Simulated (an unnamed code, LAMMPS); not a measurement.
# Liquid 46P2O5-23Na2O-23ZnO-8NiO (mol %) at 1800 K (59 atoms): cost and accuracy of settings, part 3 of 3

One fixed geometry of liquid 46P2O5-23Na2O-23ZnO-8NiO (mol %) at 1800 K (59 atoms) is solved on a ladder of settings. A setting counts as converged where the r.m.s. difference of forces stays under 1 % of the r.m.s. force.

unnamed code; Kohn-Sham DFT, PBE, PAW (set soft_2), plane waves.

The cell: 12 P, 6 Na, 3 Zn, 1 Ni and 37 O. The starting topology of bonds comes from the classical model. Without a Hubbard term or exact exchange, open shells on Ni are likely too delocalised.

So far. Step 6 (Cutoff 200 eV): Forces differ from the reference by 681 meV/Å r.m.s., 27 % of their size, far over a tolerance of 1 %; the energy by +5275 meV/atom and the pressure by -0.088 GPa. The setting is coarser than the default on purpose. Step 7 (Γ point alone): Forces differ from the reference by 21 meV/Å r.m.s., 0.84 % of their size, within a tolerance of 1 %; the energy by +4.2 meV/atom and the pressure by -0.035 GPa. The setting is coarser than the default on purpose.

## 9. The reference in detail

The comparisons rest on this run, so its electronic structure is set out here.

Length of the force by element:

```csv
element,coordination,atoms,mean length of the force (eV/Å),spread,least,most
Na,all,6,1.58,0.668,0.669,2.49
Ni,all,1,1.08,0,1.08,1.08
O,all,37,3.08,2.01,0.329,8.55
P,all,12,6.77,2.24,3.31,11.0
Zn,all,3,1.66,0.229,1.36,1.91
```

Löwdin charges by element (they lack the spilled electrons, 0.090 e an atom on average):

```csv
element,coordination,atoms,mean charge (e),spread,least,most
Na,all,6,0.779,0.0104,0.766,0.794
Ni,all,1,1.12,0,1.12,1.12
O,all,37,-0.841,0.081,-0.970,-0.687
P,all,12,2.18,0.0277,2.13,2.22
Zn,all,3,1.48,0.0181,1.46,1.50
```

Magnetic moments by element:

```csv
element,coordination,atoms,mean moment (μB),spread,least,most
Na,all,6,0,1.0e-4,-1.0e-4,1.0e-4
Ni,all,1,-1.38,0,-1.38,-1.38
O,all,37,-0.0099,0.0207,-0.0893,0
P,all,12,-1.0e-4,5.0e-4,-0.0012,6.0e-4
Zn,all,3,-1.0e-4,3.0e-4,-6.0e-4,2.0e-4
```

Density of states as counts of states in windows of 1 eV (from the Fermi level), total and the larger projections:

```csv
from (eV),to (eV),total up,total down,O p,Zn d,P p,O s
-10,-9,1.2,1.3,1.6,0.3,0.2,0.2
-9,-8,7.3,7.3,9.0,2.0,1.4,1.2
-8,-7,15.4,15.5,14.4,11.7,1.8,1.7
-7,-6,17.3,17.4,17.8,12.2,1.6,1.8
-6,-5,14.7,14.7,22.5,2.4,1.7,1.5
-5,-4,13.5,13.6,23.2,0.5,1.2,0.8
-4,-3,16.8,17.0,30.2,0.4,1.0,0.5
-3,-2,15.2,15.9,27.5,0.2,0.5,0.4
-2,-1,9.4,11.9,16.6,0.1,0.3,0.1
-1,0,6.8,5.0,9.2,0.0,0.2,0.1
0,1,2.1,0.1,0.7,0.0,0.0,0.1
1,2,1.4,1.5,0.5,0.0,0.1,0.3
2,3,2.4,2.5,0.7,0.0,0.2,0.5
3,4,3.3,3.5,1.0,0.0,0.8,0.7
4,5,5.9,5.8,1.5,0.0,2.5,1.1
```

Between -26 and -10 eV lie 131 more states.

The stored curve holds about 368 of the 390 electrons; the rest, give or take the few that broadening carries across the Fermi level, lie in deeper levels below its range.

The levels nearest the highest filled one (over half full), pooled over k-points and spins:

```csv
level less the highest filled one (eV),occupation
-0.0157,0.947
-0.0129,0.942
-0.0088,0.932
-0.0085,0.931
-0.0016,0.911
0,0.906
0.103,0.134
0.105,0.124
0.107,0.118
0.109,0.11
0.114,0.092
0.116,0.085
```

Spin density in the ac plane at fractional y = 0.665, with atoms of P and Na and O within 0.2 Å of it.

Values in e/Å³, 13 rows by 16 columns, each cell a mean:
```
 0.00  0.00  0.00  0.00  0.00  0.00  0.00  0.00  0.00  0.00  0.00  0.00  0.00  0.00  0.00  0.00
 0.00  0.00  0.00  0.00  0.00  0.00  0.00  0.00  0.00  0.00  0.00  0.00  0.00  0.00  0.00  0.00
 0.00  0.00  0.00  0.00  0.00  0.00  0.00  0.00  0.00  0.00  0.00  0.00  0.00  0.00  0.00  0.00
 0.00  0.00  0.00  0.00  0.00  0.00  0.00  0.00  0.00  0.00  0.00  0.00  0.00  0.00  0.00  0.00
 0.00  0.00  0.00  0.00  0.00  0.00  0.00  0.00  0.00  0.00  0.00  0.00  0.00  0.00  0.00  0.00
 0.00  0.00  0.00  0.00  0.00  0.00  0.00  0.00  0.00  0.00  0.00  0.00  0.00  0.00  0.00  0.00
 0.00  0.00  0.00  0.00  0.00  0.00  0.00  0.00  0.00  0.00  0.00  0.00  0.00  0.00  0.00  0.00
 0.00  0.00  0.00  0.00  0.00  0.00  0.00  0.00  0.00  0.00  0.00  0.00  0.00  0.00  0.00  0.00
 0.00  0.00  0.00  0.00  0.00  0.00  0.00  0.00  0.00  0.00  0.00  0.00  0.00  0.00  0.00  0.00
 0.00  0.00  0.00  0.00  0.00  0.00  0.00  0.00  0.00  0.00  0.00  0.00  0.00  0.00  0.00  0.00
 0.00  0.00  0.00  0.00  0.00  0.00  0.00  0.00  0.00  0.00 -0.01 -0.08 -0.02  0.00  0.00  0.00
 0.00  0.00  0.00  0.00  0.00  0.00  0.00  0.00  0.00  0.00 -0.02 -0.10 -0.02  0.00  0.00  0.00
 0.00  0.00  0.00  0.00  0.00  0.00  0.00  0.00  0.00  0.00  0.00  0.00  0.00  0.00  0.00  0.00
```
Columns run along a (9.3 Å), rows up along c (9.3 Å). Atoms in or near the plane, at fractional coordinates: P at (0.80, 0.98), Na at (0.53, 0.84), O at (0.14, 0.50), O at (0.53, 0.33), O at (0.44, 0.05), O at (0.20, 0.81), O at (0.51, 0.60).

Valence density in the ac plane at fractional y = 0.665, with atoms of P and Na and O within 0.2 Å of it. It is the smooth field of the valence electrons, not physical close to the nuclei.

Ten steps, logarithmic in the rise over the least value, from '_' (0 e/Å³) to '@' (16 e/Å³), each cell a mean:
```
::..______________..--==--::..____..::::::::--------
________......______......::::..__..::------::::....
______::--==--..______..==####==....::::--::....____
____..--**##**--..____..**@@@@##::..........________
____..==##%%**==..____..++%%%%**..____....__________
____..--++**++--..______::====::____________________
______..----::..________..::....____________________
________....__________::======::..__________________
______....__________..--**##**==..__________________
__..::----::________..==##%%##++::....______________
__::++****==::______..--++****==--::::::..__________
..--**%%##++::________..--====----------::..________
..--++####++::__________..::--::--====--::..________
..::==++==--..__________::------------::..__________
..::------..__________..--++++==::......____________
..::::--::..__________::++####++--..________________
..::====--..____......::++####++::__________________
::==****++::..........::==++++--........____________
::++####**::........::::----::....::----::..________
::==****==::........::----::....::==****==::________
..::----::..____..::--====--....::++####++::........
::........______..--++****==::..::==++**==--::------
--::..__________..--**%%##++::....::--====----==++++
--..____________..--++##**==..____..::--::::--==++++
```
Columns run along a (9.3 Å), rows up along c (9.3 Å). Atoms in or near the plane, at fractional coordinates: P at (0.80, 0.98), Na at (0.53, 0.84), O at (0.14, 0.50), O at (0.53, 0.33), O at (0.44, 0.05), O at (0.20, 0.81), O at (0.51, 0.60).

Mean Löwdin charges: Na +0.78, Ni +1.12, O -0.84, P +2.18, Zn +1.48 e (they miss 1.4 % of the electrons, so they add up to more than the cell's charge). The cell holds a total moment of -2.00 μB.

## 10. Local order

Bonds and neighbours are counted at the geometry of the runs.

Density 2.82 g/cm³, 13.54 Å³ an atom.

Pair distribution functions g(r), in bins of 0.2 Å:

```csv
r (Å),total,O-O,O-P,O-Na,O-Zn,O-Ni,P-P
1.30,0.10,0.00,0.38,0.00,0.00,0.00,0.00
1.50,2.83,0.00,11.05,0.00,0.00,0.00,0.00
1.70,0.74,0.00,2.92,0.00,0.00,0.00,0.00
1.90,0.15,0.00,0.00,0.00,1.50,2.32,0.00
2.10,0.58,0.00,0.15,1.64,3.96,2.00,0.00
2.30,0.72,1.28,0.00,0.56,1.03,3.47,0.00
2.50,1.67,3.33,0.12,1.60,1.93,0.00,0.00
2.70,0.76,1.42,0.00,0.80,0.00,1.20,0.00
2.90,0.64,0.86,0.33,1.02,0.00,0.00,1.55
3.10,1.00,0.95,0.53,1.91,0.00,0.00,3.24
3.30,0.80,0.90,0.45,0.39,0.81,1.56,0.41
3.50,1.08,0.83,1.16,0.94,0.47,0.69,0.37
3.70,1.11,0.58,1.56,1.34,2.08,0.00,0.65
3.90,1.12,0.82,1.84,0.75,1.12,0.57,0.86
4.10,1.07,0.72,1.66,1.01,0.68,2.02,1.32
4.30,1.08,0.98,1.08,1.01,2.00,1.43,0.95
4.50,0.92,0.87,0.71,1.21,1.56,1.75,0.88
```

The surroundings of P1, which bears the longest force, nearest first, numbered as they follow in the input and with coordinates relative to it.

```csv
atom,x,y,z,distance (Å),Löwdin charge (e),moment (μB),Fx,Fy,Fz (eV/Å)
P1,0.00,0.00,0.00,0.00,2.18,0.00,7.13,6.32,-5.45
O56,-0.81,-0.21,1.10,1.38,-0.85,0.00,-5.85,-2.09,5.87
O40,0.87,1.29,0.05,1.56,-0.88,-0.01,-1.18,-2.17,-0.25
O33,1.17,-1.10,-0.02,1.61,-0.74,0.00,-1.11,0.91,1.69
O46,-0.61,-0.12,-1.49,1.62,-0.71,0.00,0.46,-1.33,2.04
P9,1.74,-2.16,-0.90,2.91,2.21,0.00,0.87,-4.98,-3.99
O28,-1.24,-2.73,-0.41,3.03,-0.84,0.00,-2.04,-1.09,1.58
P6,-1.24,0.44,-2.74,3.04,2.22,0.00,-2.43,-5.45,-4.71
Na13,-0.60,-0.31,3.24,3.31,0.77,0.00,-0.19,0.66,-0.55
Na16,2.89,0.88,1.42,3.33,0.77,0.00,-1.57,-0.94,-0.49
O45,1.15,0.03,-3.23,3.43,-0.83,-0.09,0.10,0.07,-2.68
O35,-2.66,0.76,-2.35,3.63,-0.90,0.00,-1.81,1.42,1.81
O27,1.32,-2.52,-2.29,3.66,-0.78,-0.02,-0.27,0.11,1.33
```

## 11. What came out

| Property | Result |
| --- | --- |
| free energy per atom | -928.5610 eV/atom |
| pressure | 3.167 GPa |
| r.m.s. force component | 2.535 eV/Å |
| wall time of the 5 DFT runs | 18 min |

What this shows: Tightening the reference moves its forces by 0.046 % with a cutoff of 600 eV, within the tolerance. No finished run tests a denser k-mesh on its own, so convergence there is open, and in a cell without a clear gap sampling can be the largest error. Of the other numerical variants, Γ point alone (0.84 %) stays within 1 % of the reference; cutoff 200 eV (27 %) lies over 1 %. The change to dispersion D3(BJ)+ATM moves the forces by 12 meV/Å r.m.s. (0.47 %).

24 levels are partly filled, by over 2 % (on the run's k-points): no clear gap opens at this level. The cell holds a total moment of -2.00 μB.

Caveats: The force components of 2.5 eV/Å r.m.s. reflect the temperature of the frame as well as the gap between the generating potential and DFT. The run was spin polarised, started with a moment on one atom, ending at -2.0 μB in the cell; that starting order needn't be the real material's, and it bears on forces, charges and levels. The pressure of 3.2 GPa is that of one thermal frame, in which the classical model's bond lengths enter as well as the volume, without the kinetic term.

Wall times in the study that this comes from, which may hold more runs than are used here (Na6Zn3NiP12O37, 59 atoms), on shared hosts:

| program | run | level | k-mesh | cutoff | hardware | wall time |
| --- | --- | --- | --- | --- | --- | --- |
| unnamed code | SCF and DOS | PBE, spin-polarised | 2×2×2 | 420 eV | 4 threads of Arm Neoverse V2 | 4 min |
| unnamed code | SCF and DOS | PBE, spin-polarised | 2×2×2 | 600 eV | 4 threads of Arm Neoverse V2 | 6.9 min |
| unnamed code | SCF and DOS | PBE+D3(BJ), spin-polarised | 2×2×2 | 420 eV | 4 threads of Arm Neoverse V2 | 4 min |
| unnamed code | SCF and DOS (altered settings) | PBE, spin-polarised | 2×2×2 | 200 eV | 4 threads of Arm Neoverse V2 | 2.2 min |
| unnamed code | SCF and DOS (altered settings) | PBE, spin-polarised | 1×1×1 | 420 eV | 4 threads of Arm Neoverse V2 | 29 s |

[Logs are printed without paths, hosts, clocks, repeated set-up lines and the standing remarks that a program may print on its own settings, such as how far it seeks lower states.]

[Hosts, paths, dates, database ids (printed as entryN), source tags and the programs' standing remarks are cut or masked in the printed files.]
